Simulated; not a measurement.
# linear Ru chain: one chain at several levels of theory, part 3 of 4

Aim: how far do the period, the moment and the conductance of the linear Ru chain depend on the functional, the datasets and spin-orbit coupling, and at what cost?

DFT PBE, plane waves, PAW; relaxation of a chain's period (the session's first sound run).

So far, conductance of the lead as this run defines it (G₀): step 3 (bands of the perfect wire, level PBE, cutoff 420 eV) 5.00; step 5 (PBEsol, another cell, other starting moments) 5.00.

### Step 7. The perfect wire, level LDA, cutoff 420 eV

This step: DFT LDA, plane waves, PAW; channels and complex bands of a perfect chain.

The channels are counted again under LDA, at the period that it gave.

Input file input.yaml:

```yaml
crystal:
  lattice:
    - [7.5, 0.0, 0.0]
    - [0.0, 7.5, 0.0]
    - [0.0, 0.0, 2.1384728365]
  atoms:
    - { symbol: Ru, position: [0.5, 0.5, 0.0] }
kpoints:
  mp_grid: { grid: [1, 1, 38] }
  band_path: { path: ["Γ", Z], npoints: 60 }
scf:
  occupations: { method: fermi_dirac, width: 0.05 }
hamiltonian:
  xc: lda
output:
  transmission:
    e_range: [-2, 2]
    de: 0.035
    kmesh: [1, 1]
    reduced_basis: true
    leads: [[0, 0]]
  dos: { projected: true, e_range: [-6, 4] }
```

Started as:

```console
dft run input.yaml --threads 4 --pin off --max-ram 8192MiB --backend cpu --events-out ev --progress --plain --runs-dir out
```

Numbers of over 12 decimals in the logs are rounded to 6 here.

The program printed:

```text
[...]
Crystal: 1 atoms, lattice volume = 120.289 Å³
Basis set: ecut = 420 eV, 2351 PW (Γ)
Bands: 12, of which v1, the nominal top of the filled ones, is band 8 counted from 1 (7 counted from 0)
Symmetry: 16 space group operations
[...]
k-points: 20 of 38
[...]
k-point 19: bands = [... 4 lower, -6.8191, -6.8191, -1.8560, -1.8552, 0.0041, 4.6535, 8.8737, 8.8737]
--- Transmission ---
  basis      : 497 plane waves across, 3 finite elements along
  points     : 1, standing for a mesh of 1 x 1
[...]
crystal 0  : Ru1, at the sites [0, 0], period 2.1385 Å: whole cells are its period
[...]
filled         : 12.7 meV under the level at which it is neutral
    channels       : 6.000000e0 a spin
[...]
[key lines of the parts left out:]
SCF converged after 8 iterations
Free energy (F): -5753.538500 eV
Fermi energy:    -2.131191 eV
```

The job ended after 8.9 s (4 threads of Arm Neoverse V1, shared host; peak memory 0.43 GiB; 30 s of CPU time).

At the computed energy nearest the Fermi level there are 6 channels a spin, and the thermal average gives 6.00 G₀.

### Step 8. Relaxing the period, cutoff 500 eV

This step: DFT r2SCAN, plane waves, PAW; relaxation of a chain's period.

The relaxation is repeated under another functional. r2SCAN also reads the kinetic-energy density; it often gives larger moments and wider gaps than PBE, at a higher cost. Against the first PBE run of this kind, the cutoff is 500 eV against 420.

Input file input.yaml:

```yaml
crystal:
  lattice:
    - [7.5, 0.0, 0.0]
    - [0.0, 7.5, 0.0]
    - [0.0, 0.0, 2.7156]
  atoms:
    - { symbol: Ru, position: [0.5, 0.5, 0.0], spin: 2.0 }
magnetization:
  spin_polarized: true
kpoints:
  mp_grid: { grid: [1, 1, 30] }
scf:
  occupations: { method: fermi_dirac, width: 0.05 }
hamiltonian:
  xc: r2scan
relax:
  cell: { fix: [a, b, alpha, beta, gamma] }
  max_steps: 60
```

The program printed:

```text
[...]
Crystal: 1 atoms, lattice volume = 152.752 Å³
Basis set: ecut = 500 eV, 3833 PW (Γ), exchange–correlation on 240×240×80 points (64 copies of the dense FFT grid, shifted against one another)
Bands: 13, of which v1, the nominal top of the filled ones, is band 8 counted from 1 (7 counted from 0)
Symmetry: 16 space group operations
[...]
-0.197443       0.000000      -0.000000
        0.000000      -0.197443      -0.000000
       -0.000000      -0.000000      -0.034816
  P = ⅓ Tr σ = -0.1432 GPa (-1.432 kbar)
--- Relaxed structure (7 steps of the walk, 6 accepted, 1 SCFs on fresh bases) ---
[...]
cell:  # Å, volume = 122.6569 Å³
    - [7.5, 0, 0]
    - [0, 7.5, 0]
    - [0, 0, 2.180566]
  atoms:
    - { symbol: Ru, position: [0.5, 0.5, 0.0] }
[key lines of the parts left out:]
SCF converged after 12 iterations
Magnetization: 1.1128 μB (8.5564 up, 7.4436 down)
Free energy (F): -5886.462704 eV
Fermi energy:    -1.869202 eV
```

Wall time 45 s (4 threads); peak memory 0.74 GiB; 2.8 min of CPU time.

Step by step:

| step | energy less that of the first step (eV) | largest force component (eV/Å) | pressure (GPa) | volume (Å³) |
| --- | --- | --- | --- | --- |
| 1 | 0.0000 | 0.0000 | -1.39 | 152.75 |
| 2 | -0.1582 | 0.0000 | -1.11 | 145.38 |
| 3 | -0.2679 | 0.0000 | -1.27 | 137.94 |
| 4 | -0.4232 | 0.0000 | -1.00 | 130.49 |
| 5 | -0.5458 | 0.0000 | -0.26 | 123.04 |
| 6 | -0.5434 | 0.0000 | 0.22 | 121.66 |
| 7 | -0.5464 | 0.0000 | -0.13 | 122.66 |
| 8* | -0.5450 | 0.0000 | -0.14 | 122.66 |

Relaxation steps marked * repeat the geometry before them on a plane-wave basis chosen anew for their cell, so energy and pressure can jump there. Relaxation step 6 was tried and not accepted.

| cell as run | before | after | change |
| --- | --- | --- | --- |
| c (Å) | 2.716 | 2.181 | -19.7 % |

Final coordinates:

```
Ru
1.0
     7.50000    0.00000    0.00000
     0.00000    7.50000    0.00000
     0.00000    0.00000    2.18057
Ru
1
Direct
  0.50000 0.50000 0.00000
```

The cell's length comes to 2.181 Å, -0.9 % against the first run, with an absolute moment of 1.12 μB a cell. That is -20 % against the start, more than a small adjustment.

The cell shrank by 19.7 % in its periodic edges.

### Step 9. The perfect wire, level r2SCAN, cutoff 500 eV

This step: DFT r2SCAN, plane waves, PAW; channels and complex bands of a perfect chain.

The channels are counted again under r2SCAN, at the period that it gave. Its window is narrower, to save time.

input.yaml, the sections that differ from step 8:

```yaml
crystal:
  lattice:
    - [7.5, 0.0, 0.0]
    - [0.0, 7.5, 0.0]
    - [0.0, 0.0, 2.1805663511]
  atoms:
    - { symbol: Ru, position: [0.5, 0.5, 0.0], spin: 0.82 }
kpoints:
  mp_grid: { grid: [1, 1, 37] }
  band_path: { path: ["Γ", Z], npoints: 60 }
output:
  transmission:
    e_range: [-0.7, 0.7]
    de: 0.035
    kmesh: [1, 1]
    reduced_basis: true
    leads: [[0, 0]]
  dos: { projected: true, e_range: [-6, 4] }
# magnetization, scf, hamiltonian: as in step 8
# relax: removed
```

The program printed:

```text
[...]
Crystal: 1 atoms, lattice volume = 122.657 Å³
Basis set: ecut = 500 eV, 3071 PW (Γ), exchange–correlation on 240×240×64 points (64 copies of the dense FFT grid, shifted against one another)
Bands: 13, of which v1, the nominal top of the filled ones, is band 8 counted from 1 (7 counted from 0)
Symmetry: 16 space group operations
[...]
k-points: 19 of 37
[...]
--- Transmission ---
  basis      : 593 plane waves across, 3 finite elements along
  points     : 1, standing for a mesh of 1 x 1
[...]
crystal 0  : Ru1, at the sites [0, 0], period 2.1806 Å: whole cells are its period
[...]
filled         : 4.1 meV under the level at which it is neutral
    channels       : 4.000000e0 up, 6.000000e0 down
[...]
[key lines of the parts left out:]
SCF converged after 17 iterations
Magnetization: 1.2344 μB (8.6172 up, 7.3828 down)
Free energy (F): -5886.462246 eV
Fermi energy:    -1.900471 eV
```

Run time: 21 s. Hardware: 4 threads; peak memory 0.66 GiB.

Table of open channels of the lead by energy, zero at the Fermi level:

| energy (eV) | spin up | spin down |
| --- | --- | --- |
| -0.700 | 6 | 6 |
| -0.665 | 6 | 6 |
| -0.630 | 4 | 6 |
| -0.595 | 4 | 6 |
| -0.560 | 4 | 6 |
| -0.525 | 4 | 6 |
| -0.490 | 4 | 6 |
| -0.420 | 4 | 6 |
| -0.385 | 4 | 6 |
| -0.350 | 4 | 6 |
| -0.315 | 4 | 6 |
| -0.280 | 4 | 6 |
| -0.245 | 4 | 6 |
| -0.210 | 4 | 6 |
| -0.175 | 4 | 6 |
| -0.140 | 4 | 6 |
| -0.105 | 4 | 6 |
| -0.070 | 4 | 6 |
| -0.035 | 4 | 6 |
| 0.000 | 4 | 6 |
| 0.035 | 4 | 6 |
| 0.070 | 4 | 6 |
| 0.105 | 4 | 6 |
| 0.140 | 4 | 6 |
| 0.175 | 4 | 6 |
| 0.210 | 4 | 6 |
| 0.245 | 4 | 6 |
| 0.280 | 4 | 6 |
| 0.315 | 4 | 6 |
| 0.350 | 4 | 6 |
| 0.385 | 4 | 6 |
| 0.420 | 4 | 6 |
| 0.490 | 4 | 6 |
| 0.525 | 4 | 6 |
| 0.560 | 4 | 6 |
| 0.595 | 4 | 6 |
| 0.630 | 4 | 6 |
| 0.665 | 4 | 6 |
| 0.700 | 4 | 6 |

At the computed energy nearest the Fermi level there are 4 spin-up and 6 spin-down channels, and the thermal average gives 5.00 G₀.

### Step 10. Side by side

Times are for 4 threads of Arm Neoverse V1, shared host. Results by setting:

| no. | level | conductance of the lead as this run defines it (G₀) | absolute moment (μB) | time | memory (GiB) |
| --- | --- | --- | --- | --- | --- |
| 1 | PBE | 5.000 | 1.064 | 20 s | 0.46 |
| 2 | PBEsol | 5.004 | 1.010 | 21 s | 0.46 |
| 3 | LDA | 6.000 | 0 | 8.9 s | 0.43 |
| 4 | r2SCAN | 5.000 | 1.239 | 21 s | 0.66 |

### Step 11. Relaxing the period, cutoff 1142.88 eV

This step: DFT PBE, plane waves, norm-conserving; relaxation of a chain's period.

The same functional on other atomic datasets tests how far the result hangs on the treatment of the cores. Against the first PBE run of this kind, the cutoff is 1142.88 eV against 420.

input.yaml, the sections that differ from step 9:

```yaml
crystal:
  lattice:
    - [7.5, 0.0, 0.0]
    - [0.0, 7.5, 0.0]
    - [0.0, 0.0, 2.7156]
  atoms:
    - { symbol: Ru, position: [0.5, 0.5, 0.0], spin: 2.0 }
kpoints:
  mp_grid: { grid: [1, 1, 30] }
hamiltonian:
  xc: pbe
  pseudopotentials: { kind: nc, accuracy: standard }
relax:
  cell: { fix: [a, b, alpha, beta, gamma] }
  max_steps: 60
# magnetization, scf: as in step 9
# output: removed
```

The program printed:

```text
[...]
Crystal: 1 atoms, lattice volume = 152.752 Å³
Basis set: ecut = 1142.878222 eV, 13431 PW (Γ), exchange–correlation on 180×180×60 points (8 copies of the dense FFT grid, shifted against one another)
Bands: 13, of which v1, the nominal top of the filled ones, is band 8 counted from 1 (7 counted from 0)
Symmetry: 16 space group operations
[...]
-0.187916      -0.000000       0.000000
       -0.000000      -0.187916       0.000000
        0.000000       0.000000      -0.012362
  P = ⅓ Tr σ = -0.1294 GPa (-1.294 kbar)
--- Relaxed structure (7 steps of the walk, 7 accepted, 1 SCFs on fresh bases) ---
[...]
cell:  # Å, volume = 124.0206 Å³
    - [7.5, 0, 0]
    - [0, 7.5, 0]
    - [0, 0, 2.204810]
  atoms:
    - { symbol: Ru, position: [0.5, 0.5, 0] }
[key lines of the parts left out:]
SCF converged after 5 iterations
Magnetization: 0.9882 μB (8.4941 up, 7.5059 down)
Free energy (F): -2746.563280 eV
Fermi energy:    -1.868499 eV
```

Wall time 35 s (4 threads); peak memory 0.84 GiB.

The cell's length comes to 2.205 Å, +0.2 % against the first run, with an absolute moment of 0.99 μB a cell. That is -19 % against the start, more than a small adjustment.

### Step 12. Relaxing the period

This step: DFT PBE, plane waves, PAW; relaxation of a chain's period.

The same relaxation without spin shows what magnetism does to the bond.

input.yaml, the sections that differ from step 11:

```yaml
crystal:
  lattice:
    - [7.5, 0.0, 0.0]
    - [0.0, 7.5, 0.0]
    - [0.0, 0.0, 2.7156]
  atoms:
    - { symbol: Ru, position: [0.5, 0.5, 0.0] }
hamiltonian:
  xc: pbe
# kpoints, scf, relax: as in step 11
# magnetization: removed
```

The program printed:

```text
[...]
Crystal: 1 atoms, lattice volume = 152.752 Å³
Basis set: ecut = 420 eV, 3033 PW (Γ), exchange–correlation on 108×108×40 points (8 copies of the dense FFT grid, shifted against one another)
Bands: 12, of which v1, the nominal top of the filled ones, is band 8 counted from 1 (7 counted from 0)
Symmetry: 16 space group operations
[...]
k-points: 16 of 30
[...]
--- Stress (GPa, compression-positive) ---
       -0.189526       0.000000      -0.000000
        0.000000      -0.189526       0.000000
       -0.000000       0.000000      -0.003689
  P = ⅓ Tr σ = -0.1276 GPa (-1.276 kbar)
--- Relaxed structure (6 steps of the walk, 6 accepted, 1 SCFs on fresh bases) ---
[...]
cell:  # Å, volume = 122.7240 Å³
    - [7.5, 0, 0]
    - [0, 7.5, 0]
    - [0, 0, 2.181761]
  atoms:
    - { symbol: Ru, position: [0.5, 0.5, 0.0] }
[key lines of the parts left out:]
SCF converged after 7 iterations
Free energy (F): -5874.661762 eV
Fermi energy:    -1.954614 eV
```

Run time: 3.6 s. Hardware: 4 threads; peak memory 0.38 GiB; 13 s of CPU time.

The cell's length comes to 2.182 Å, -0.8 % against the first run, with spin left out. That is -20 % against the start, more than a small adjustment.

### Step 13. The series together

Times are for 4 threads of Arm Neoverse V1, shared host. The runs compared:

| no. | level | cell length along the wire (Å) | absolute moment (μB) | time | memory (GiB) |
| --- | --- | --- | --- | --- | --- |
| 1 | PBE | 2.200 | 0.9702 | 11 s | 0.42 |
| 2 | PBEsol | 2.171 | 0.9122 | 11 s | 0.42 |
| 3 | LDA | 2.138 | 0 | 11 s | 0.39 |
| 4 | r2SCAN | 2.181 | 1.121 | 45 s | 0.74 |
| 5 | PBE, NC files | 2.205 | 0.9908 | 35 s | 0.84 |
| 6 | PBE, no spin | 2.182 | 0 | 3.6 s | 0.38 |

### Step 14. With spin-orbit coupling, moment axis along the chain

This step: DFT PBE, plane waves, fully relativistic PAW; channels of a perfect chain with spin-orbit coupling.

Spin-orbit coupling mixes the spins and splits bands that cross or touch without it, so it can open or close channels. Fully relativistic datasets take the place of the scalar ones. The window is narrow, since spinor matrices are twice as large.

Input file input.yaml:

```yaml
crystal:
  lattice:
    - [7.5, 0.0, 0.0]
    - [0.0, 7.5, 0.0]
    - [0.0, 0.0, 2.2000479995]
  atoms:
    - { symbol: Ru, position: [0.5, 0.5, 0.0], spin: 0.7, spin_axis: [0.0, 0.0, 1.0] }
kpoints:
  mp_grid: { grid: [1, 1, 37] }
  band_path: { path: ["Γ", Z], npoints: 60 }
scf:
  occupations: { method: fermi_dirac, width: 0.05 }
hamiltonian:
  xc: pbe
  pseudopotentials: { kind: paw_fr }
output:
  transmission:
    e_range: [-0.42, 0.42]
    de: 0.035
    kmesh: [1, 1]
    reduced_basis: false
    leads: [[0, 0]]
magnetization:
  noncollinear: true
  spin_orbit: true
```

The program printed:

```text
[...]
Crystal: 1 atoms, lattice volume = 123.753 Å³
Basis set: ecut = 420 eV, 2447 PW (Γ)
Bands: 24, of which v1, the nominal top of the filled ones, is band 16 counted from 1 (15 counted from 0)
Symmetry: 8 space group operations + 8 with time reversal
[...]
k-points: 19 of 37
Projection manifold: j_resolved (fully-relativistic pseudo-atomic orbitals)
[...]
Starting moments: Σ|m| = 0.7 μB on 1 of 1 site
[...]
SCF iter  15: F=—  HF=-5876.258405 eV  |F-HF|=—  |Δ(HF+E_count)|=   4.31e-4  Δρ=8.58e-4  dr2=2.90e-6  dr2_m=2.13e-4  ethr=6.25e-10  |M|=9.56e-1 ∫|m|=9.59e-1 μB  |m|>n=0.0e0 m-floor=0.0e0 τ_xc=2.1e-3 mc-row=0.0e0  β_m=0.30  ⟨swp⟩=7.8  Hψ=2160  notcnv=0
[...]
spin-set hold released at iteration 15 (site moments' squared step at or under half its running peak, from the soft ceiling on): the magnetisation degrees of freedom join the quasi-Newton model from the next iteration; the mixer history was flushed
SCF iter  16: F=—  HF=-5876.258778 eV  |F-HF|=—  |Δ(HF+E_count)|=   3.73e-4  Δρ=9.62e-4  dr2=1.25e-6  dr2_m=2.66e-4  ethr=1.35e-9  |M|=9.65e-1 ∫|m|=9.68e-1 μB  |m|>n=0.0e0 m-floor=0.0e0 τ_xc=2.2e-3 mc-row=0.0e0  β_m=0.39  ⟨swp⟩=3.0  Hψ=1062  notcnv=0
[...]
SCF iter  23: F=-5876.259921 eV  HF=-5876.259921 eV  |F-HF|=9.44e-10  |Δ(HF+E_count)|=   4.43e-9  Δρ=1.81e-6  dr2=4.50e-10  dr2_m=9.36e-10  ethr=1.68e-10  |M|=1.05e0 ∫|m|=1.06e0 μB  |m|>n=0.0e0 m-floor=0.0e0 τ_xc=3.2e-3 mc-row=0.0e0  ⟨swp⟩=2.0  Hψ=825  notcnv=0
SCF 1 converged in 23 iterations: F = -5876.259921 eV  dr2 = 4.50e-10
[...]
transmission: 4 of 4 steps passed
SCF converged after 23 iterations
Magnetization: |M| = 1.0549 μB,  M = (-0.0000, -0.0000, +1.0549) μB
Absolute magnetization: 1.0569 μB (∫|m|, with the PAW one-centre terms)
  site 0: m = (+0.0000, -0.0000, +0.7496) μB, |m| = 0.7496 μB  (R = 0.91 Å)
Free energy (F): -5876.259921 eV
[...]
Internal energy: -5876.241716 eV  (E = F + TS)
E sigma→0 (E₀):  -5876.250819 eV
Entropy (-TS):   -0.018205 eV (-18.205 meV/atom)
Fermi energy:    -1.912695 eV
[...]
--- Band table (eV; the first three rows and the last of 19) ---
  k-point 0: bands = [... 12 lower, -3.4115, -3.0508, -3.0049, -2.8133, 0.2524, 0.4376, 0.6833, 0.7777, ... 4 higher]
  k-point 1: bands = [... 12 lower, -3.3908, -3.0402, -2.9847, -2.8022, 0.0099, 0.1991, 0.4585, 0.6438, ... 4 higher]
  k-point 2: bands = [... 12 lower, -3.3286, -3.0089, -2.9239, -2.7693, -0.4023, -0.2085, 0.0334, 0.2242, ... 4 higher]
  k-point 18: bands = [... 12 lower, -2.3009, -2.0108, -1.3067, -1.0173, -0.3514, 0.3607, 4.3444, 4.4797, ... 4 higher]
--- Transmission ---
  basis      : 497 plane waves across, 4 finite elements along
  points     : 1, standing for a mesh of 1 x 1
[...]
crystal 0  : Ru1, at the sites [0, 0], period 2.2000 Å: whole cells are its period
[...]
filled         : 2.5 meV over the level at which it is neutral
    channels       : 1.000000e1 of both spins
[...]
```

Wall time 5 min (4 threads); peak memory 5.1 GiB; 19 min of CPU time.

This step gave:

```
energy at zero smearing                                    : -5876.2508 eV
total moment                                               : 1.055 μB
absolute moment                                            : 1.057 μB
conductance of the lead as this run defines it             : 5.012 G₀
channels at the energy nearest the Fermi level, both spins : 10
```

The open channels of the lead, both spins by energy, zero at the Fermi level:

energy (eV), open channels of the lead, both spins and a bar from the least value:
```
   -0.420       10.0 ###############
   -0.385       10.0 ###############
   -0.350        9.0 
   -0.315       11.0 ##############################
   -0.245       11.0 ##############################
   -0.210       11.0 ##############################
   -0.175       11.0 ##############################
   -0.140       11.0 ##############################
   -0.105       11.0 ##############################
   -0.070       10.0 ###############
   -0.035       10.0 ###############
    0.000       10.0 ###############
    0.035       10.0 ###############
    0.070       10.0 ###############
    0.105       10.0 ###############
    0.140       10.0 ###############
    0.175       10.0 ###############
    0.210       10.0 ###############
    0.245       10.0 ###############
    0.315       10.0 ###############
    0.350       10.0 ###############
    0.385       10.0 ###############
    0.420       10.0 ###############
```

The slowest values at each energy, most degenerate partners merged, listed up to 1.5 1/Å. Table of Im kz of the slowest decaying states by energy, zero at the Fermi level:

| energy (eV) | decay 1 (Å⁻¹) | decay 2 (Å⁻¹) | decay 3 (Å⁻¹) | decay 4 (Å⁻¹) |
| --- | --- | --- | --- | --- |
| -0.420 | 0.0132 | 1.10 | 1.11 | 1.12 |
| -0.385 | 0.0145 | 1.10 | 1.11 | 1.12 |
| -0.350 | 0.0109 | 0.123 | 1.09 | 1.10 |
| -0.280 | 0.211 | 1.09 | 1.09 | 1.11 |
| -0.245 | 0.243 | 1.08 | 1.09 | 1.10 |
| -0.210 | 0.270 | 1.08 | 1.08 | 1.10 |
| -0.175 | 0.295 | 1.07 | 1.08 | 1.09 |
| -0.140 | 0.317 | 1.07 | 1.08 | 1.09 |
| -0.070 | 0.101 | 0.357 | 1.06 | 1.07 |
| -0.035 | 0.157 | 0.374 | 1.06 | 1.06 |
| 0.000 | 0.197 | 0.391 | 1.05 | 1.06 |
| 0.035 | 0.229 | 0.406 | 1.05 | 1.05 |
| 0.070 | 0.257 | 0.421 | 1.04 | 1.05 |
| 0.140 | 0.304 | 0.449 | 1.03 | 1.04 |
| 0.175 | 0.325 | 0.462 | 1.03 | 1.04 |
| 0.210 | 0.344 | 0.474 | 1.03 | 1.03 |
| 0.245 | 0.361 | 0.486 | 1.02 | 1.03 |
| 0.280 | 0.378 | 0.497 | 1.02 | 1.02 |
| 0.350 | 0.408 | 0.519 | 1.01 | 1.02 |
| 0.385 | 0.423 | 0.529 | 1.00 | 1.01 |
| 0.420 | 0.436 | 0.539 | 1.000 | 1.01 |

Electronic bands along the path, in eV, zero at the Fermi level:

| point | band 13 | band 14 | band 15 | band 16 | band 17 | band 18 | band 19 | band 20 |
| --- | --- | --- | --- | --- | --- | --- | --- | --- |
| Γ | -1.50 | -1.14 | -1.09 | -0.90 | 2.17 | 2.35 | 2.60 | 2.69 |
| halfway | -1.58 | -1.22 | -1.13 | -1.00 | -0.32 | -0.08 | 0.52 | 0.82 |
| Z | -0.38 | -0.09 | 0.61 | 0.90 | 1.57 | 2.29 | 6.29 | 6.43 |

At the computed energy nearest the Fermi level there are 10 spinor channels, and the thermal average gives 5.01 G₀. The run ends with an absolute moment of 1.06 μB a cell.

(Continued in part 4 of 4.)

[Logs are printed without paths, hosts, clocks, repeated set-up lines and the standing remarks that a program may print on its own settings, such as how far it seeks lower states.]

[Hosts, paths, dates, database ids (printed as entryN), source tags and the programs' standing remarks are cut or masked in the printed files.]
